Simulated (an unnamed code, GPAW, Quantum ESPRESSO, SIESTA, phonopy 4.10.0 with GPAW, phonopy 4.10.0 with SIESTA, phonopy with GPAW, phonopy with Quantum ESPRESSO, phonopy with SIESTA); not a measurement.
# KGe3 (Pm-3m): zone-centre modes from displaced atoms, part 2 of 2

Wanted: relaxed cell and Γ modes of KGe3 (Pm-3m), from more than one program.

Quantum ESPRESSO 7.5; DFT LDA, scalar-relativistic, plane waves, JTH PAW pseudopotentials (first level; the others are named where they enter).

So far, highest optical zone-centre mode (no LO-TO term) (cm⁻¹): step 5 (force constants by phonopy, Quantum ESPRESSO LDA (own cell)) 228.

The structure was built from a prototype and need not be the compound's stable phase.

## (7) Forces on displaced atoms, GPAW LDA (own cell)

Level of this step: DFT LDA, scalar-relativistic, plane waves, GPAW PAW setups (GPAW).

The input, forces.py:

```python
import os
import numpy as np
from ase.io import read, write
from gpaw import GPAW, PW, FermiDirac
from glob import glob
from ase.parallel import parprint, world

def calculator(label):
    return GPAW(mode=PW(500), xc='LDA', kpts={'size': (10, 10, 10), 'gamma': True}, occupations=FermiDirac(0.1),
                convergence={'forces': 1e-4, 'density': 1e-7}, maxiter=200, txt=label + '.txt')

forces = []
for name in sorted(glob('POSCAR-*')):
    atoms = read(name, format='vasp')
    atoms.calc = calculator(name.replace('POSCAR', 'disp'))
    forces.append(atoms.get_forces())
    parprint(name, 'energy', round(atoms.get_potential_energy(), 6), 'eV  largest force', round(float(abs(forces[-1]).max()), 5), 'eV/A', flush=True)
if world.rank == 0:
    np.save('forces.npy', np.array(forces))
```

The input, POSCAR:

```
K  Ge
 1.0000000000000000
     4.3387542999999997    0.0000000000000000    0.0000000000000000
     0.0000000000000000    4.3387542999999997    0.0000000000000000
     0.0000000000000000    0.0000000000000000    4.3387542999999997
 K   Ge 
   1   3
Direct
  0.0000000000000000  0.0000000000000000  0.0000000000000000
  0.0000000000000000  0.5000000000000000  0.5000000000000000
  0.5000000000000000  0.0000000000000000  0.5000000000000000
  0.5000000000000000  0.5000000000000000  0.0000000000000000
```

The input, displace.py:

```python
import phonopy
from phonopy.interface.calculator import read_crystal_structure, write_supercells_with_displacements

cell, info = read_crystal_structure('POSCAR', interface_mode='vasp')
ph = phonopy.Phonopy(cell, supercell_matrix=[1, 1, 1], primitive_matrix='P')
ph.generate_displacements(distance=0.02)
write_supercells_with_displacements('vasp', ph.supercell, ph.supercells_with_displacements)
ph.save('phonopy_disp.yaml')
print(len(ph.supercells_with_displacements), 'displaced supercells of', len(ph.supercell), 'atoms')
```

Started as:

```console
$ python displace.py
$ mpirun -n 4 gpaw python forces.py
```

Log:

```text
POSCAR-001 energy -15.917832 eV  largest force 0.11848 eV/A
POSCAR-002 energy -15.919067 eV  largest force 0.04457 eV/A
```

Hardware: 4 MPI ranks of Arm Neoverse V2, shared host.

Worked out from the results:

```
net force left over, by displaced cell : 0, 0 eV/Å
```

The largest force components lie between 0.045 and 0.12 eV/Å.

## (8) Force constants by phonopy, GPAW LDA (own cell)

The input, phonons.py:

```python
import numpy as np
import phonopy

ph = phonopy.load('phonopy_disp.yaml', produce_fc=False, is_nac=False)
f = np.load('forces.npy')
ph.forces = f - f.mean(axis=1, keepdims=True)
ph.produce_force_constants()
ph.symmetrize_force_constants()
ph.run_qpoints([[0, 0, 0]])
print('THz', np.round(ph.qpoints.frequencies[0], 3))
ph.set_irreps([0, 0, 0], degeneracy_tolerance=0.05)
ph.show_irreps()
```

Started as:

```console
$ python phonons.py
```

Log:

```text
THz [-3.366 -3.366 -3.366 -0.    -0.     0.     2.381  2.381  2.381  6.886
  6.886  6.886]

-------------------------------
  Irreducible representations
-------------------------------
q-point: [0. 0. 0.]
Point group: m-3m
Point group at q-point: m-3m

Original rotation matrices:

     1         2         3         4         5         6
 --------  --------  --------  --------  --------  --------
  1  0  0  -1  0  0   0 -1  0   0  1  0  -1  0  0   1  0  0
  0  1  0   0 -1  0   1  0  0  -1  0  0   0 -1  0   0  1  0
  0  0  1   0  0 -1   0  0  1   0  0 -1   0  0  1   0  0 -1

     7         8         9        10        11        12
 --------  --------  --------  --------  --------  --------
  0  1  0   0 -1  0   1  0  0  -1  0  0   0 -1  0   0  1  0
 -1  0  0   1  0  0   0 -1  0   0  1  0  -1  0  0   1  0  0
  0  0  1   0  0 -1   0  0 -1   0  0  1   0  0 -1   0  0  1

    13        14        15        16        17        18
 --------  --------  --------  --------  --------  --------
 -1  0  0   1  0  0   0  1  0   0 -1  0   0  0  1   0  0 -1
  0  1  0   0 -1  0   1  0  0  -1  0  0   1  0  0  -1  0  0
  0  0 -1   0  0  1   0  0 -1   0  0  1   0  1  0   0 -1  0

    19        20        21        22        23        24
 --------  --------  --------  --------  --------  --------
  0  0  1   0  0 -1   0  0  1   0  0 -1   0  0  1   0  0 -1
  0 -1  0   0  1  0  -1  0  0   1  0  0   0  1  0   0 -1  0
  1  0  0  -1  0  0   0 -1  0   0  1  0  -1  0  0   1  0  0

    25        26        27        28        29        30
 --------  --------  --------  --------  --------  --------
  0  0 -1   0  0  1   0  0 -1   0  0  1   0  0 -1   0  0  1
  1  0  0  -1  0  0   0 -1  0   0  1  0  -1  0  0   1  0  0
  0 -1  0   0  1  0  -1  0  0   1  0  0   0  1  0   0 -1  0

    31        32        33        34        35        36
 --------  --------  --------  --------  --------  --------
  0  0 -1   0  0  1   0  1  0   0 -1  0   1  0  0  -1  0  0
[...]
37        38        39        40        41        42
 --------  --------  --------  --------  --------  --------
[...]
43        44        45        46        47        48
 --------  --------  --------  --------  --------  --------
[...]
Transformation matrix:

 1.000  0.000  0.000
 0.000  1.000  0.000
 0.000  0.000  1.000

Rotation matrices after transformation matrix:

     E         i        C4        S4       C4^2       sgh
 --------  --------  --------  --------  --------  --------
[...]
C4        S4       C4^2       sgh       C2        sgd
 --------  --------  --------  --------  --------  --------
[...]
C4^2       sgh       C2        sgd       C3        S6
 --------  --------  --------  --------  --------  --------
[...]
C2        sgd       C3        S6        C4        S4
 --------  --------  --------  --------  --------  --------
[...]
C3        S6        C2        sgd       C3        S6
 --------  --------  --------  --------  --------  --------
[...]
C4        S4        C3        S6        C4        S4
 --------  --------  --------  --------  --------  --------
[...]
0  1  0   0 -1  0   0  0  1   0  0 -1   0  0  1   0  0 -1
  1  0  0  -1  0  0   1  0  0  -1  0  0   0 -1  0   0  1  0

    C3        S6        C2        sgd       C3        S6
 --------  --------  --------  --------  --------  --------
  0 -1  0   0  1  0  -1  0  0   1  0  0   0 -1  0   0  1  0
  0  0  1   0  0 -1   0  0  1   0  0 -1   0  0 -1   0  0  1
 -1  0  0   1  0  0   0  1  0   0 -1  0   1  0  0  -1  0  0

    C2        sgd       C3        S6        C4        S4
 --------  --------  --------  --------  --------  --------
 -1  0  0   1  0  0   0  1  0   0 -1  0   1  0  0  -1  0  0
  0  0 -1   0  0  1   0  0 -1   0  0  1   0  0 -1   0  0  1
  0 -1  0   0  1  0  -1  0  0   1  0  0   0  1  0   0 -1  0

Character table:

  1 (  -3.366): T1u
    ( 3,   0.0) ( 3, 180.0) ( 1,   0.0) ( 1, 180.0) ( 1, 180.0) ( 1,   0.0)
    ( 1,   0.0) ( 1, 180.0) ( 1, 180.0) ( 1,   0.0) ( 1, 180.0) ( 1,   0.0)
    ( 1, 180.0) ( 1,   0.0) ( 1, 180.0) ( 1,   0.0) ( 0,   0.0) ( 0,   0.0)
    ( 1, 180.0) ( 1,   0.0) ( 0,   0.0) ( 0,   0.0) ( 1,   0.0) ( 1, 180.0)
    ( 0,   0.0) ( 0,   0.0) ( 1, 180.0) ( 1,   0.0) ( 0,   0.0) ( 0,   0.0)
    ( 1,   0.0) ( 1, 180.0) ( 0,   0.0) ( 0,   0.0) ( 1,   0.0) ( 1, 180.0)
    ( 0,   0.0) ( 0,   0.0) ( 1, 180.0) ( 1,   0.0) ( 0,   0.0) ( 0,   0.0)
    ( 1, 180.0) ( 1,   0.0) ( 0,   0.0) ( 0,   0.0) ( 1,   0.0) ( 1, 180.0)

  4 (  -0.000): T1u
    ( 3,   0.0) ( 3, 180.0) ( 1,   0.0) ( 1, 180.0) ( 1, 180.0) ( 1,   0.0)
    ( 1,   0.0) ( 1, 180.0) ( 1, 180.0) ( 1,   0.0) ( 1, 180.0) ( 1,   0.0)
    ( 1, 180.0) ( 1,   0.0) ( 1, 180.0) ( 1,   0.0) ( 0,   0.0) ( 0,   0.0)
    ( 1, 180.0) ( 1,   0.0) ( 0,   0.0) ( 0,   0.0) ( 1,   0.0) ( 1, 180.0)
    ( 0,   0.0) ( 0,   0.0) ( 1, 180.0) ( 1,   0.0) ( 0,   0.0) ( 0,   0.0)
    ( 1,   0.0) ( 1, 180.0) ( 0,   0.0) ( 0,   0.0) ( 1,   0.0) ( 1, 180.0)
    ( 0,   0.0) ( 0,   0.0) ( 1, 180.0) ( 1,   0.0) ( 0,   0.0) ( 0,   0.0)
    ( 1, 180.0) ( 1,   0.0) ( 0,   0.0) ( 0,   0.0) ( 1,   0.0) ( 1, 180.0)

  7 (   2.381): T2u
[...]
10 (   6.886): T1u
    ( 3,   0.0) ( 3, 180.0) ( 1,   0.0) ( 1, 180.0) ( 1, 180.0) ( 1,   0.0)
    ( 1,   0.0) ( 1, 180.0) ( 1, 180.0) ( 1,   0.0) ( 1, 180.0) ( 1,   0.0)
    ( 1, 180.0) ( 1,   0.0) ( 1, 180.0) ( 1,   0.0) ( 0,   0.0) ( 0,   0.0)
    ( 1, 180.0) ( 1,   0.0) ( 0,   0.0) ( 0,   0.0) ( 1,   0.0) ( 1, 180.0)
    ( 0,   0.0) ( 0,   0.0) ( 1, 180.0) ( 1,   0.0) ( 0,   0.0) ( 0,   0.0)
    ( 1,   0.0) ( 1, 180.0) ( 0,   0.0) ( 0,   0.0) ( 1,   0.0) ( 1, 180.0)
    ( 0,   0.0) ( 0,   0.0) ( 1, 180.0) ( 1,   0.0) ( 0,   0.0) ( 0,   0.0)
    ( 1, 180.0) ( 1,   0.0) ( 0,   0.0) ( 0,   0.0) ( 1,   0.0) ( 1, 180.0)
```

Worked out from the results:

```yaml
highest_optical_zone_centre_mode_no_lo_to_term: 229.7 cm⁻¹
lowest_optical_zone_centre_mode: -112.3 cm⁻¹
```

No LO-TO term; unit eigenvectors of the mass-weighted matrix. The modes at Γ (shares of kinetic energy by element, %) (negative means imaginary):

```csv
mode,frequency (cm⁻¹),symmetry,K %,Ge %
1,-112.3,T1u,5,95
2,-112.3,T1u,5,95
3,-112.3,T1u,5,95
4,0.0,T1u,15,85
5,0.0,T1u,15,85
6,0.0,T1u,15,85
7,79.4,T2u,0,100
8,79.4,T2u,0,100
9,79.4,T2u,0,100
10,229.7,T1u,79,21
11,229.7,T1u,79,21
12,229.7,T1u,79,21
```

The highest optical mode goes from 228.4 cm⁻¹ in the first level to 229.7 cm⁻¹, in a cell 1.0 % smaller.

## (9) Side by side: Quantum ESPRESSO LDA JTH PAW 50 (own cell) and GPAW LDA 500 (own cell)

Modes are matched by rank at each shared wavevector, so modes of unlike symmetry can be paired where their order differs.

Worked out from the results:

```
root-mean-square difference : 1.71 cm⁻¹
largest difference          : 2.09 cm⁻¹
```

Mode numbers are those of the first run; the acoustic modes at Γ are left out. Frequencies side by side, by row:

```
q (reciprocal lattice)  mode  Quantum ESPRESSO LDA JTH PAW 50 (own cell) (cm⁻¹)  GPAW LDA 500 (own cell) (cm⁻¹)
                 0 0 0     1                                             -114.4                          -112.3
                 0 0 0     2                                             -114.4                          -112.3
                 0 0 0     3                                             -114.4                          -112.3
                 0 0 0     7                                              81.11                           79.42
                 0 0 0     8                                              81.11                           79.42
                 0 0 0     9                                              81.11                           79.42
                 0 0 0    10                                              228.4                           229.7
                 0 0 0    11                                              228.4                           229.7
                 0 0 0    12                                              228.4                           229.7
```

The largest difference on the solved modes is 2.1 cm⁻¹, 0.91 % of the first level's highest frequency.

## (10) Forces on displaced atoms, SIESTA PBEsol SZP

Strictly confined atomic orbitals (SZP) keep the basis small; forces then carry an error of the basis and a ripple from the real-space grid.

This step: DFT PBEsol, numerical atomic orbitals (SZP), PseudoDojo norm-conserving pseudopotentials converted to PSML (SIESTA 5.4.2).

The input, forces.py:

```python
import os
import numpy as np
from ase.io import read, write
from ase.units import Rydberg
from ase.calculators.siesta import Siesta
from ase.calculators.siesta.parameters import Species
from glob import glob

def calculator(label):
    return Siesta(label='siesta', directory=label, command='mpirun -n 4 siesta < PREFIX.fdf > PREFIX.out', xc='PBEsol', basis_set='SZP',
                  energy_shift=0.02 * Rydberg, mesh_cutoff=800 * Rydberg, spin='non-polarized', pseudo_path=os.path.abspath('pseudo'), symlink_pseudos=True,
                  species=[Species(symbol=e, basis_set='SZP', pseudopotential=e + '.psml') for e in ['K', 'Ge']],
                  fdf_arguments={'kgrid.MonkhorstPack': ['10 0 0 0.0', '0 10 0 0.0', '0 0 10 0.0'], 'SCF.DM.Tolerance': 1e-6, 'MaxSCFIterations': 200, 'SCF.MustConverge': True,
                                 'ElectronicTemperature': '0.1 eV', 'SCF.Mixer.Weight': 0.2, 'SCF.Mixer.History': 8, 'Diag.ParallelOverK': True,
                                 'Grid.CellSampling': ['0.5 0.5 0.0', '0.5 0.0 0.5', '0.0 0.5 0.5']})

forces = []
for name in sorted(glob('POSCAR-*')):
    atoms = read(name, format='vasp')
    atoms.calc = calculator(name.replace('POSCAR', 'disp'))
    forces.append(atoms.get_forces())
    print(name, 'energy', round(atoms.get_potential_energy(), 6), 'eV  largest force', round(float(abs(forces[-1]).max()), 5), 'eV/A', flush=True)
np.save('forces.npy', np.array(forces))
```

The input, POSCAR:

```
K  Ge
 1.0000000000000000
     4.3538922000000007    0.0000000000000000    0.0000000000000000
     0.0000000000000000    4.3538922000000007    0.0000000000000000
     0.0000000000000000    0.0000000000000000    4.3538922000000007
 K   Ge 
   1   3
Direct
  0.0000000000000000  0.0000000000000000  0.0000000000000000
  0.0000000000000000  0.5000000000000000  0.5000000000000000
  0.5000000000000000  0.0000000000000000  0.5000000000000000
  0.5000000000000000  0.5000000000000000  0.0000000000000000
```

displace.py is that of step 7.

Started as:

```console
$ python displace.py
$ python forces.py
```

Log:

```text
POSCAR-001 energy -8089.036329 eV  largest force 0.1677 eV/A
POSCAR-002 energy -8089.037485 eV  largest force 0.0629 eV/A
```

Worked out from the results:

- net force left over, by displaced cell: 4.00e-5, 1.10e-4 eV/Å

The largest force components lie between 0.063 and 0.17 eV/Å.

## (11) Force constants by phonopy, SIESTA PBEsol SZP

phonons.py is that of step 8.

Started as:

```console
$ python phonons.py
```

Log:

```text
THz [-0.    -0.     0.     0.859  0.859  0.859  3.677  3.677  3.677  8.261
  8.261  8.261]

-------------------------------
  Irreducible representations
-------------------------------
q-point: [0. 0. 0.]
Point group: m-3m
Point group at q-point: m-3m

Original rotation matrices:

     1         2         3         4         5         6
 --------  --------  --------  --------  --------  --------
  1  0  0  -1  0  0   0 -1  0   0  1  0  -1  0  0   1  0  0
  0  1  0   0 -1  0   1  0  0  -1  0  0   0 -1  0   0  1  0
  0  0  1   0  0 -1   0  0  1   0  0 -1   0  0  1   0  0 -1

     7         8         9        10        11        12
 --------  --------  --------  --------  --------  --------
[...]
13        14        15        16        17        18
 --------  --------  --------  --------  --------  --------
[...]
37        38        39        40        41        42
[...]
43        44        45        46        47        48
[...]
Transformation matrix:

 1.000  0.000  0.000
 0.000  1.000  0.000
 0.000  0.000  1.000
[...]
C4^2       sgh       C2        sgd       C3        S6
[...]
C2        sgd       C3        S6        C4        S4
[...]
C3        S6        C2        sgd       C3        S6
[...]
C4        S4        C3        S6        C4        S4
[...]
C3        S6        C2        sgd       C3        S6
 --------  --------  --------  --------  --------  --------
[...]
C2        sgd       C3        S6        C4        S4
 --------  --------  --------  --------  --------  --------
[...]
0  0 -1   0  0  1   0  0 -1   0  0  1   0  0 -1   0  0  1
  0 -1  0   0  1  0  -1  0  0   1  0  0   0  1  0   0 -1  0

Character table:

  1 (  -0.000): T1u
    ( 3,   0.0) ( 3, 180.0) ( 1,   0.0) ( 1, 180.0) ( 1, 180.0) ( 1,   0.0)
    ( 1,   0.0) ( 1, 180.0) ( 1, 180.0) ( 1,   0.0) ( 1, 180.0) ( 1,   0.0)
    ( 1, 180.0) ( 1,   0.0) ( 1, 180.0) ( 1,   0.0) ( 0,   0.0) ( 0,   0.0)
[...]
4 (   0.859): T1u
[...]
7 (   3.677): T2u
[...]
10 (   8.261): T1u
[...]
( 0,   0.0) ( 0,   0.0) ( 1, 180.0) ( 1,   0.0) ( 0,   0.0) ( 0,   0.0)
    ( 1, 180.0) ( 1,   0.0) ( 0,   0.0) ( 0,   0.0) ( 1,   0.0) ( 1, 180.0)
```

Worked out from the results:

```yaml
highest_optical_zone_centre_mode_no_lo_to_term: 275.6 cm⁻¹
lowest_optical_zone_centre_mode: 28.67 cm⁻¹
```

No LO-TO term; unit eigenvectors of the mass-weighted matrix. Modes at Γ, with each element's share of the kinetic energy:

| mode | frequency (cm⁻¹) | symmetry | K % | Ge % |
| --- | --- | --- | --- | --- |
| 1 | 0.0 | T1u | 15 | 85 |
| 2 | 0.0 | T1u | 15 | 85 |
| 3 | 0.0 | T1u | 15 | 85 |
| 4 | 28.7 | T1u | 8 | 92 |
| 5 | 28.7 | T1u | 8 | 92 |
| 6 | 28.7 | T1u | 8 | 92 |
| 7 | 122.7 | T2u | 0 | 100 |
| 8 | 122.7 | T2u | 0 | 100 |
| 9 | 122.7 | T2u | 0 | 100 |
| 10 | 275.6 | T1u | 77 | 23 |
| 11 | 275.6 | T1u | 77 | 23 |
| 12 | 275.6 | T1u | 77 | 23 |

Displacements in mode 4 (28.7 cm⁻¹), the largest set to 1:
```
K1   0.09  0.34 -0.45
Ge2 -0.19  0.28 -0.38
Ge3  0.07 -0.74 -0.38
Ge4  0.07  0.28  1.00
```

Displacements in mode 9 (122.7 cm⁻¹), the largest set to 1:
```
K1   0.00  0.00  0.00
Ge2  0.00 -1.00 -0.36
Ge3 -0.39  0.00  0.36
Ge4  0.39  1.00  0.00
```

The highest optical mode goes from 228 cm⁻¹ in the first level to 276 cm⁻¹ in the same cell, which was relaxed with LDA and not with PBEsol. The imaginary modes of the first level are gone.

## (12) The two compared: Quantum ESPRESSO LDA JTH PAW 50 (own cell) and SIESTA PBEsol SZP

Numbers from this step:

| Quantity | Value |
| --- | --- |
| root-mean-square difference | 90.2 cm⁻¹ |
| largest difference | 143.0 cm⁻¹ |

Optical modes, paired by symmetry label. Frequencies side by side, by row:

```csv
q (reciprocal lattice),mode,Quantum ESPRESSO LDA JTH PAW 50 (own cell) (cm⁻¹),SIESTA PBEsol SZP (cm⁻¹)
0 0 0,1,-114.4,28.67
0 0 0,2,-114.4,28.67
0 0 0,3,-114.4,28.67
0 0 0,7,81.11,122.7
0 0 0,8,81.11,122.7
0 0 0,9,81.11,122.7
0 0 0,10,228.4,275.6
0 0 0,11,228.4,275.6
0 0 0,12,228.4,275.6
```

The largest difference on the solved modes is 143.0 cm⁻¹, 63 % of the first level's highest frequency, on a mode that goes from 114i to 29 cm⁻¹.

## (13) Forces on displaced atoms, GPAW LDA dzp

Atomic orbitals (dzp) on a grid make a smaller and less complete basis than plane waves.

This step: DFT LDA, scalar-relativistic, numerical atomic orbitals (dzp), GPAW PAW setups (GPAW 26.7.0).

The input, forces.py:

```python
import os
import numpy as np
from ase.io import read, write
from gpaw import GPAW, FermiDirac
from glob import glob
from ase.parallel import parprint, world

def calculator(label):
    return GPAW(mode='lcao', basis='dzp', h=0.14, xc='LDA', kpts={'size': (10, 10, 10), 'gamma': True},
                occupations=FermiDirac(0.1), convergence={'density': 1e-7}, maxiter=200, txt=label + '.txt')

forces = []
for name in sorted(glob('POSCAR-*')):
    atoms = read(name, format='vasp')
    atoms.calc = calculator(name.replace('POSCAR', 'disp'))
    forces.append(atoms.get_forces())
    parprint(name, 'energy', round(atoms.get_potential_energy(), 6), 'eV  largest force', round(float(abs(forces[-1]).max()), 5), 'eV/A', flush=True)
if world.rank == 0:
    np.save('forces.npy', np.array(forces))
```

POSCAR is that of step 10.

displace.py is that of step 10.

Started as:

```console
$ python displace.py
$ mpirun -n 4 gpaw python forces.py
```

Log:

```text
POSCAR-001 energy -14.836551 eV  largest force 0.12775 eV/A
```

Hardware: 4 MPI ranks.

The run was cut off at its time limit.

The time allotted to this level ran out, so this level gives no phonons.

## (14) All levels side by side

Results are set side by side.

Optical modes at the zone centre, no LO-TO term. Levels:

| level | volume (Å³/atom) | highest (cm⁻¹) | median (cm⁻¹) | lowest optical (cm⁻¹) | imaginary modes |
| --- | --- | --- | --- | --- | --- |
| Quantum ESPRESSO LDA JTH PAW 50 (own cell) | 20.63 | 228.4 | 81.1 | -114.4 | 3 |
| GPAW LDA 500 (own cell) | 20.42 | 229.7 | 79.4 | -112.3 | 3 |
| SIESTA PBEsol SZP | 20.63 | 275.6 | 122.7 | 28.7 | 0 |

The highest mode spans 228.4 to 275.6 cm⁻¹ over the rows.

## (15) What came out

```json
{
 "space group after relaxation": "Pm-3m",
 "highest and lowest optical mode, Quantum ESPRESSO LDA JTH PAW 50 (own cell)": "228 and -114 cm⁻¹",
 "highest and lowest optical mode, GPAW LDA 500 (own cell)": "230 and -112 cm⁻¹",
 "highest and lowest optical mode, SIESTA PBEsol SZP": "276 and 29 cm⁻¹",
 "highest optical zone-centre mode (no LO-TO term) (first level)": "228.4 cm⁻¹"
}
```

In words: With Quantum ESPRESSO LDA the optical modes of KGe3 at the zone centre run from 114i to 228 cm⁻¹, so the structure is a saddle point at this level. In the first level's cell, SIESTA PBEsol SZP misses Quantum ESPRESSO LDA JTH PAW 50 by 39 % of its highest frequency (root mean square). Each in its own relaxed cell, GPAW LDA 500 misses Quantum ESPRESSO LDA JTH PAW 50 by 0.75 % of its highest frequency (root mean square). GPAW LDA 500 (own cell) and SIESTA PBEsol SZP stand 39 % apart by the same measure. Imaginary modes count as negative numbers here; near zero a small change of the force constants moves a frequency far, so these shares overstate differences in soft modes and another measure could rank the levels otherwise. The levels ran on unlike k meshes (10×10×10 and 8×8×8), which enters the differences in a metal. Where modes are paired by rank, a crossing of modes can hide larger changes than these shares show. No phonons were obtained from GPAW LDA dzp. Only Quantum ESPRESSO LDA JTH PAW 50 (own cell) and GPAW LDA 500 (own cell) have imaginary modes at the zone centre. These are harmonic frequencies at zero temperature: anharmonic shifts and linewidths and thermal expansion are left out. In a metal the frequencies hang on the k mesh and the smearing, most of all near Kohn anomalies. The runs are without spin polarisation, although the cell has an odd electron count or an open d or f shell, so a magnetic state was not tested. The unnamed code's run uses PAW files made for PBE under another functional. The structure is a hypothetical one, built on a prototype. The electrons are smeared by 0.1 eV in the forces, which acts like an electron temperature; in a metal or semimetal, modes can move by several per cent with it and with the k mesh.

[Host names and launcher messages were left out of these logs when they were recorded.]

[Logs are printed without paths, hosts, clocks, repeated set-up lines and the standing remarks that a program may print on its own settings, such as how far it seeks lower states.]

[Hosts, paths, dates, database ids (printed as entryN), source tags and the programs' standing remarks are cut or masked in the printed files.]
